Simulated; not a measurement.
**VI3 monolayer in a perpendicular field**

Wanted: the out-of-plane response of the VI3 monolayer. A positive field points along +c.

Calculated with an electronic-structure code; plane-wave DFT, PBE-D3(BJ), built-in PAW (set soft_1); PAW set soft_1.

This is a report of a sequence of runs, with most program output left out.

## (1) The starting structure

The cell holds 8 atoms: 6 I and 2 V. Its edges and angles: a = 7.232 Å, b = 7.232 Å, c = 37.598 Å, α = 90.0°, β = 90.0°, γ = 120.0°. Vacuum lies along c.

## (2) Relaxation

The starting cell is a guess, so the in-plane lattice and the atoms are relaxed first, with the slab cut off from its images along the normal.

input.yaml reads:

```yaml
crystal:
  lattice:
    - [7.23225, 0.0, 0.0]
    - [-3.616125, 6.2633122265, 0.0]
    - [0.0, 0.0, 37.5979060012]
  atoms:
    - { symbol: I, position: [0.64, 0.0, 0.4561424245] }
    - { symbol: I, position: [0.0, 0.64, 0.4561424245] }
    - { symbol: I, position: [0.36, 0.36, 0.4561424245] }
    - { symbol: V, position: [0.3333333333, 0.6666666667, 0.5], spin: 1.0 }
    - { symbol: V, position: [0.6666666667, 0.3333333333, 0.5], spin: 1.0 }
    - { symbol: I, position: [0.36, 0.0, 0.5438575755] }
    - { symbol: I, position: [0.0, 0.36, 0.5438575755] }
    - { symbol: I, position: [0.64, 0.64, 0.5438575755] }
  periodic: [true, true, false]
magnetization:
  spin_polarized: true
kpoints:
  mp_grid: { grid: [6, 6, 1] }
hamiltonian:
  xc: pbe
  dispersion: d3bj
  pseudopotentials: { kind: paw, paw: { folder: soft_1 } }
scf:
  occupations: { method: fermi_dirac, width: 0.05 }
  convergence: { dr2_threshold: 1.0e-09 }
relax:
  f_tol: 0.004
  max_steps: 90
  cell: {}
output:
  write_potential: true
  write_density: true
  volumetric_format: npy
```

Launch:

```sh
> dft run input.yaml --threads 4 --pin off --max-ram 6144MiB --backend cpu --events-out ev --progress --plain --runs-dir out
```

The job ended after 4 min (4 threads of Arm Neoverse V2, shared host; peak memory 3.8 GiB; 16 min of CPU time).

The steps of the relaxation:

```tsv
step	energy less that of the first step (eV)	largest force component (eV/Å)	volume (Å³)
1	0.0000	0.5762	1703.10
2	-0.2498	0.3846	1659.59
3	-0.3554	0.0252	1626.16
4	-0.3772	0.0409	1594.35
5	-0.3988	0.0325	1541.85
6	-0.3999	0.0134	1541.06
7	-0.4001	0.0003	1540.29
8*	-0.3964	0.0004	1540.29
```

Relaxation steps marked * repeat the geometry before them on a plane-wave basis chosen anew for their cell, so energy and pressure can jump there.

Forces are held to the 12 operations that the run works with; a distortion that breaks them can't arise in this run.

```tsv
cell as run	before	after	change
a (Å)	7.232	6.878	-4.9 %
b (Å)	7.232	6.878	-4.9 %
```

The atoms that moved most (Å, along periodic axes as changes of fractional coordinates times the final cell, across vacuum about the mean position):

```tsv
atom	dx	dy	dz	length
I3	-0.029	-0.051	0.060	0.084
I2	-0.029	0.051	0.060	0.084
I1	0.059	0.000	0.060	0.084
I6	-0.059	0.000	-0.060	0.084
I7	0.029	-0.051	-0.060	0.084
I8	0.029	0.051	-0.060	0.084
```

Numbers from this step:

- energy at zero smearing: -50908.8357 eV
- total moment: 4.000 μB
- site moments: -0.05786, -0.05786, -0.05786, 1.957, 1.957, -0.05786, -0.05786, -0.05786 μB

Site moment by atom:

```tsv
atom	site moment (μB)
I1	-0.06
I2	-0.06
I3	-0.06
V4	1.96
V5	1.96
I6	-0.06
I7	-0.06
I8	-0.06
```

The lattice constant a goes from 7.232 to 6.878 Å.

## (3) Single point, field 0

A sawtooth potential applies the field, turning back in the middle of the vacuum. With the dipole correction the typed value is the field outside the slab. The induced dipole is small, so the SCF threshold is tight.

The cell differs from the one that the last finished run ended in (c 37.598 → 21.179 Å).

input.yaml reads:

```yaml
crystal:
  lattice:
    - [6.8778834981, 0.0, 0.0]
    - [-3.438941749, 5.9564218336, 0.0]
    - [0.0, 0.0, 21.1788679497]
  atoms:
    - { symbol: I, position: [0.6485248752, 0.0, 0.4249518917], spin: -0.06 }
    - { symbol: I, position: [0.0, 0.6485248752, 0.4249518917], spin: -0.06 }
    - { symbol: I, position: [0.3514751248, 0.3514751248, 0.4249518917], spin: -0.06 }
    - { symbol: V, position: [0.3333333333, 0.6666666667, 0.5], spin: 1.96 }
    - { symbol: V, position: [0.6666666667, 0.3333333333, 0.5], spin: 1.96 }
    - { symbol: I, position: [0.3514751248, 0.0, 0.5750481083], spin: -0.06 }
    - { symbol: I, position: [0.0, 0.3514751248, 0.5750481083], spin: -0.06 }
    - { symbol: I, position: [0.6485248752, 0.6485248752, 0.5750481083], spin: -0.06 }
magnetization:
  spin_polarized: true
kpoints:
  mp_grid: { grid: [6, 6, 1] }
  band_path:
    path: [[0, 0, 0], [0.5, 0, 0], [0.33333333, 0.33333333, 0], [0, 0, 0]]
    npoints: 16
hamiltonian:
  xc: pbe
  dispersion: d3bj
  pseudopotentials: { kind: paw, paw: { folder: soft_1 } }
scf:
  occupations: { method: fermi_dirac, width: 0.02585 }
  convergence: { dr2_threshold: 1.0e-10 }
efield:
  axis: 3
  dipole_correction: true
  ramp_position: 0.97
  ramp_width: 0.06
  amplitude: 0
output:
  dos: { projected: true, e_range: [-6, 5] }
  write_potential: true
  write_density: true
  volumetric_format: npy
  elf: true
```

It took 1.7 min on 4 threads; peak memory 3.8 GiB.

Numbers from this step:

| Quantity | Value |
| --- | --- |
| energy at zero smearing | -50908.8414 eV |
| site moments | -0.05982, -0.05982, -0.05982, 1.963, 1.963, -0.05982, -0.05982, -0.05982 μB |
| dipole along the normal | 2.94e-8 e·Å |
| gap along the path | 0.07780 eV |
| ionisation energy, upper face | 5.283 eV |
| electron affinity, upper face | 5.205 eV |
| gap, the smaller of path and mesh | 0.07780 eV |

Running mean over a fixed 2.5 Å (it still follows the layers) of the planar mean; the ramp of the sawtooth is left out. Electron's electrostatic potential energy less the Fermi level against z:

z (Å), electron's electrostatic potential energy less the Fermi level (eV) and a bar from the least value:
```
      3.0       5.24 ##############################
      3.5       5.24 ##############################
      4.0       5.24 ##############################
      4.5       5.24 ##############################
      5.0       5.24 ##############################
      5.5       5.23 ##############################
      6.0       5.19 ##############################
      6.5       5.04 #############################
      7.0       4.34 ###########################
      7.5       2.47 #####################
      8.0       0.28 ##############
      8.5      -1.79 #######
      9.0      -3.22 ###
      9.5      -4.10 
     10.0      -3.76 #
     10.5      -3.48 ##
     11.0      -3.58 ##
     11.5      -4.09 
     12.0      -3.64 #
     12.5      -2.37 ######
     13.0      -0.51 ############
     13.5       1.69 ###################
     14.0       3.78 #########################
     14.5       4.90 #############################
     15.0       5.16 ##############################
     15.5       5.22 ##############################
     16.0       5.24 ##############################
     16.5       5.24 ##############################
     17.0       5.24 ##############################
     17.5       5.24 ##############################
     18.0       5.24 ##############################
```

The density of states has structure finer than the step of the table below, so its rows give means over 0.2 eV, whole bins alone (the curve runs from -6 to 2.02 eV). Peaks (eV: height): total -2.55: 31.3, -1.64: 31.9, -1.23: 34.8, -0.24: 25.5, -0.05: 34.0, 0.15: 24.7, 1.69: 32.4; up -2.88: 22.2, -2.53: 23.6, -0.24: 25.5, -0.05: 34.0, 0.07: 22.9, 0.15: 24.7, 1.69: 30.3; down -3.63: 19.8, -2.55: 17.9, -2.50: 24.2, -1.23: 27.5, 1.50: 18.4, 1.72: 24.2, 1.94: 16.6.

The density of states by energy, zero at the Fermi level of the run, which the smearing sets inside the gap; means over each step; values in states/eV a cell:

```tsv
energy (eV)	total	up	down
-5.0	0	0	0
-4.8	2.44	2.44	0
-4.6	4.41	2.74	1.67
-4.4	3.56	0.618	2.95
-4.2	5.33	4.52	0.809
-4.0	6.69	2.13	4.56
-3.8	14.3	8.91	5.42
-3.6	12.1	3.99	8.15
-3.4	9.22	5.59	3.63
-3.2	9.75	5.27	4.48
-3.0	6.47	1.79	4.68
-2.8	9.67	8.05	1.62
-2.6	15.5	6.16	9.38
-2.4	10.4	3.91	6.49
-2.2	11.8	5.89	5.92
-2.0	11.0	4.75	6.27
-1.8	9.46	4.24	5.22
-1.6	12.4	6.10	6.28
-1.4	9.94	4.82	5.12
-1.2	13.2	5.83	7.40
-1.0	6.65	2.82	3.83
-0.8	2.23	0.890	1.34
-0.6	0.225	0.0809	0.145
-0.4	5.01	5.01	0
-0.2	10.6	10.6	0
0.0	11.5	11.5	0
0.2	5.47	5.47	0
0.4	0	0	0
0.6	0	0	0
0.8	0	0	0
1.0	0	0	0
1.2	0	0	0
1.4	3.55	0	3.55
1.6	15.6	8.42	7.19
1.8	18.7	11.3	7.41
```

Projected DOS per atom over height of the atomic layer and energy from the Fermi level. Layers: I3 V2 I3 from below.

Ten even steps from '_' (0.00 states/eV) to '@' (6.53 states/eV), each cell a mean:
```
__@@__
__==__
______
______
______
__**__
__--__
______
::__::
::__::
::__::
::..::
::..::
......
......
::__::
..__..
______
______
______
______
______
```
Columns: height of the atomic layer (Å) from 9 to 12.2; rows upwards: energy from the Fermi level (eV) from -5.96 to 1.96.

Projected DOS per atom, spin up over height of the atomic layer and energy from the Fermi level. Layers: I3 V2 I3 from below.

Ten even steps from '_' (0.00 states/eV) to '@' (4.03 states/eV), each cell a mean:
```
..**..
__..__
______
______
______
..@@..
__++__
______
..__..
..__..
..__..
::..::
......
......
......
::__::
..__..
______
______
______
______
______
```
Columns: height of the atomic layer (Å) from 9 to 12.2; rows upwards: energy from the Fermi level (eV) from -5.96 to 1.96.

Projected DOS per atom, spin down over height of the atomic layer and energy from the Fermi level. Layers: I3 V2 I3 from below.

Ten even steps from '_' (0.00 states/eV) to '@' (3.97 states/eV), each cell a mean:
```
__@@__
__++__
______
______
______
______
______
______
..__..
::__::
..__..
::__::
::..::
..__..
..__..
::__::
..__..
______
______
______
______
______
```
Columns: height of the atomic layer (Å) from 9 to 12.2; rows upwards: energy from the Fermi level (eV) from -5.96 to 1.96.

Deep bands are left out, so band numbers here count from the lowest band kept and differ from the log's. The electronic bands at the labelled points (eV, zero at the Fermi level of the run, which the smearing sets inside the gap; # counts the bands kept):

```tsv
point	up #21	up #22	up #23	up #24	down #15	down #16	down #17	down #18
Γ	-0.21	-0.21	0.05	0.05	-1.23	-1.23	-0.64	-0.64
halfway	-0.14	-0.04	0.04	0.14	-1.52	-1.31	-1.23	-0.86
M	-0.17	-0.06	0.09	0.19	-1.59	-1.46	-1.28	-0.90
halfway	-0.17	-0.06	0.08	0.15	-1.50	-1.50	-1.22	-1.01
K	-0.15	-0.11	0.09	0.09	-1.49	-1.49	-1.16	-1.16
halfway	-0.11	-0.04	0.05	0.14	-1.41	-1.34	-1.24	-0.95
Γ	-0.21	-0.21	0.05	0.05	-1.23	-1.23	-0.64	-0.64
```

Spin density in the ca plane at fractional y = 0.333, with atoms of I and V within 0.2 Å of it.

Ten even steps from '0' (0.0 e/Å³) to '9' (2.0 e/Å³), each cell a mean:
```
00000000000000000000000000000000000000000000
00000000000000000000000000000000000000000000
00000000000000000000000000000000000000000000
00000000000000000000000010000000000000000000
00000000000000000000000252000000000000000000
00000000000000000000001597300000000000000000
00000000000000000000001375200000000000000000
00000000000000000000000022000000000000000000
00000000000000000000000000000000000000000000
00000000000000000000000000000000000000000000
00000000000000000000000000000000000000000000
00000000000000000000000000000000000000000000
00000000000000000000000000000000000000000000
00000000000000000000000000000000000000000000
00000000000000000000000000000000000000000000
00000000000000000000000000000000000000000000
00000000000000000000000000000000000000000000
00000000000000000000000000000000000000000000
```
Columns run along c (16.0 Å, from fractional 0.08 to 0.84 of the cell), rows up along a (6.9 Å). Atoms in or near the plane, at fractional coordinates: I at (0.42, 0.35), V at (0.50, 0.67), I at (0.58, 0.00).

Valence density in the ca plane at fractional y = 0.333, with atoms of I and V within 0.2 Å of it. It is the smooth field of the valence electrons, not physical close to the nuclei.

Values in units of 1e0 e/Å³, 10 rows by 16 columns, each cell a mean:
```
 0.0  0.0  0.0  0.0  0.0  0.0  0.0  0.1  0.1  0.7  6.9  1.1  0.0  0.0  0.0  0.0
 0.0  0.0  0.0  0.0  0.0  0.0  0.0  0.1  0.2  0.4  0.6  0.2  0.0  0.0  0.0  0.0
 0.0  0.0  0.0  0.0  0.0  0.0  0.0  0.1  3.2  3.0  0.1  0.0  0.0  0.0  0.0  0.0
 0.0  0.0  0.0  0.0  0.0  0.0  0.0  0.1  5.3  5.1  0.1  0.0  0.0  0.0  0.0  0.0
 0.0  0.0  0.0  0.0  0.0  0.0  0.1  0.3  0.6  0.5  0.1  0.0  0.0  0.0  0.0  0.0
 0.0  0.0  0.0  0.0  0.0  0.0  0.6  3.3  0.5  0.1  0.1  0.0  0.0  0.0  0.0  0.0
 0.0  0.0  0.0  0.0  0.0  0.0  1.7 10.0  0.8  0.1  0.0  0.0  0.0  0.0  0.0  0.0
 0.0  0.0  0.0  0.0  0.0  0.0  0.5  2.4  0.3  0.1  0.1  0.0  0.0  0.0  0.0  0.0
 0.0  0.0  0.0  0.0  0.0  0.0  0.1  0.2  0.1  0.2  0.8  0.2  0.0  0.0  0.0  0.0
 0.0  0.0  0.0  0.0  0.0  0.0  0.0  0.0  0.1  0.7  7.9  1.2  0.0  0.0  0.0  0.0
```
Columns run along c (16.0 Å, from fractional 0.08 to 0.84 of the cell), rows up along a (6.9 Å). Atoms in or near the plane, at fractional coordinates: I at (0.42, 0.35), V at (0.50, 0.67), I at (0.58, 0.00).

ELF of down spins in the ca plane at fractional y = 0.333, with atoms of I and V within 0.2 Å of it. It is the smooth field of the valence electrons, not physical close to the nuclei.

Values, 10 rows by 16 columns, each cell a mean:
```
0.00 0.00 0.00 0.00 0.00 0.01 0.03 0.07 0.12 0.61 0.33 0.68 0.52 0.07 0.00 0.00
0.00 0.00 0.00 0.00 0.00 0.01 0.05 0.13 0.07 0.46 0.68 0.67 0.28 0.02 0.00 0.00
0.00 0.00 0.00 0.00 0.00 0.01 0.04 0.08 0.42 0.46 0.27 0.15 0.02 0.00 0.00 0.00
0.00 0.00 0.00 0.00 0.00 0.01 0.05 0.10 0.55 0.52 0.06 0.03 0.00 0.00 0.00 0.00
0.00 0.00 0.00 0.00 0.01 0.16 0.51 0.64 0.36 0.13 0.13 0.05 0.01 0.00 0.00 0.00
0.00 0.00 0.00 0.00 0.06 0.47 0.71 0.46 0.60 0.10 0.10 0.04 0.01 0.00 0.00 0.00
0.00 0.00 0.00 0.00 0.09 0.56 0.63 0.30 0.59 0.11 0.04 0.02 0.00 0.00 0.00 0.00
0.00 0.00 0.00 0.00 0.05 0.43 0.72 0.52 0.60 0.16 0.32 0.19 0.03 0.00 0.00 0.00
0.00 0.00 0.00 0.00 0.01 0.11 0.43 0.56 0.28 0.53 0.66 0.69 0.30 0.02 0.00 0.00
0.00 0.00 0.00 0.00 0.00 0.00 0.03 0.06 0.12 0.60 0.33 0.67 0.52 0.07 0.00 0.00
```
Columns run along c (16.0 Å, from fractional 0.08 to 0.84 of the cell), rows up along a (6.9 Å). Atoms in or near the plane, at fractional coordinates: I at (0.42, 0.35), V at (0.50, 0.67), I at (0.58, 0.00).

The gap is 0.08 eV, with the valence edge 5.28 eV and the conduction edge 5.20 eV under the upper vacuum level. Spin-orbit coupling, left out in this run, matters for the bands of elements this heavy.

## (4) Single point, field 0.1 V/Å

input.yaml, as its differences from that of step 3:

```diff
@@ -31,7 +31,6 @@
   dipole_correction: true
-  ramp_position: 0.97
-  ramp_width: 0.06
-  amplitude: 0
+  ramp_position: 0.957
+  ramp_width: 0.0859
+  amplitude: 0.1
 output:
-  dos: { projected: true, e_range: [-6, 5] }
   write_potential: true
@@ -39,2 +38 @@
   volumetric_format: npy
-  elf: true
```

It took 1.7 min on 4 threads; peak memory 3.7 GiB; 6.6 min of CPU time.

The dipole is 0.124 e·Å, and the gap 0.078 eV.

## (5) Atoms held, field -0.1 V/Å

input.yaml, as its differences from that of step 4:

```diff
@@ -33,3 +33,3 @@
   ramp_width: 0.0859
-  amplitude: 0.1
+  amplitude: -0.1
 output:
```

Run time: 1.7 min. Hardware: 4 threads; peak memory 3.8 GiB; 6.5 min of CPU time.

The dipole is -0.124 e·Å, and the gap 0.078 eV.

## (6) Response, atoms held

This step: plane-wave DFT, PBE-D3(BJ), built-in PAW (set soft_1); response to a field along the normal, atoms held; PAW set soft_1.

The dipoles give the slope, and the difference of two potentials shows where the field is screened.

This step gave:

```
equivalent conductor thickness p/(ε₀AE) : 5.488 Å
distance between the outer atoms        : 3.179 Å
```

Table of dipole of the cell by applied field:

```tsv
applied field (V/Å)	dipole of the cell (e·Å)
-0.1000	-0.124
0.0000	0
0.1000	0.124
```

The total moment stays at 4 μB for applied field from -0.1 to 0.1 V/Å.

Local field over the applied field, running mean. From the potentials at -0.1 and 0.1 V/Å; running mean over 2.5 Å. The local field over applied field by z:

```tsv
z (Å)	local field over applied field
4.12	0.999
4.41	0.999
4.85	0.996
5.15	0.993
5.59	0.981
5.88	0.965
6.18	0.939
6.62	0.867
6.91	0.795
7.21	0.706
7.65	0.556
7.94	0.450
8.38	0.296
8.68	0.207
8.97	0.139
9.41	0.0832
9.71	0.0677
10.00	0.0578
10.44	0.0487
10.74	0.0487
11.18	0.0578
11.47	0.0677
11.77	0.0832
12.21	0.139
12.50	0.207
12.80	0.296
13.24	0.450
13.53	0.556
13.97	0.706
14.27	0.795
14.56	0.867
15.00	0.939
15.30	0.965
15.59	0.981
16.03	0.993
16.33	0.996
16.77	0.999
17.06	0.999
```

Electrons, planar mean, per unit field. Induced electron density against z:

z (Å), induced electron density (e/Å³ per V/Å) and a bar from the least value:
```
     4.12    0.00000 ###############
     4.41    0.00001 ###############
     4.85    0.00002 ###############
     5.15    0.00003 ###############
     5.59    0.00009 ###############
     5.88    0.00016 ################
     6.18    0.00030 ################
     6.62    0.00071 ##################
     6.91    0.00121 ####################
     7.21    0.00194 ########################
     7.65    0.00320 #############################
     7.94    0.00340 ##############################
     8.38    0.00180 #######################
     8.68    0.00128 #####################
     8.97    0.00111 ####################
     9.41    0.00026 ################
     9.71   -0.00031 ##############
    10.00   -0.00105 ##########
    10.44   -0.00035 #############
    10.74    0.00035 #################
    11.18    0.00105 ####################
    11.47    0.00031 ################
    11.77   -0.00026 ##############
    12.21   -0.00111 ##########
    12.50   -0.00128 #########
    12.80   -0.00180 #######
    13.24   -0.00340 
    13.53   -0.00320 #
    13.97   -0.00194 ######
    14.27   -0.00121 ##########
    14.56   -0.00071 ############
    15.00   -0.00030 ##############
    15.30   -0.00016 ##############
    15.59   -0.00009 ###############
    16.03   -0.00003 ###############
    16.33   -0.00002 ###############
    16.77   -0.00001 ###############
    17.06    0.00000 ###############
```

By hand: between -0.1 and 0.1 V/Å the dipole changes by 0.2485 e·Å, a slope of 1.242 e·Å²/V. A perfect conductor of thickness t has p = ε₀AEt, so t = 180.95 × 1.242 / 40.968 = 5.49 Å (e/ε₀ = 180.95 V·Å, A in Å²).

The induced dipole is that of a conductor 5.49 Å thick.

## (7) Outcome

```
gap without field                          : 0.0778 eV
ionisation energy, upper face              : 5.28 eV
electron affinity, upper face              : 5.20 eV
equivalent conductor thickness, atoms held : 5.49 Å
```

The induced dipole equals that of a perfect conductor 5.49 Å thick, while the outer atoms lie 3.18 Å apart; an out-of-plane ε follows only once a thickness t is chosen, by 1 − 1/ε = 5.49 Å / t. The gap stays within 0.01 eV of 0.08 eV over the fields run, up to 0.1 V/Å in size. Semilocal functionals give gaps that are too small, and excitons are not included. The magnetic order is the one reached from the typed start; other orders were not compared. Spin-orbit coupling is left out, which matters for the bands of elements this heavy.

[Logs are printed without paths, hosts, clocks, repeated set-up lines and the standing remarks that a program may print on its own settings, such as how far it seeks lower states.]

[Hosts, paths, dates, database ids (printed as entryN), source tags and the programs' standing remarks are cut or masked in the printed files.]

[Maps of the electrostatic potential energy from the program leave out the sawtooth potential of an applied field or a dipole correction, so their vacuum need not be flat; planar profiles and work functions include it.]
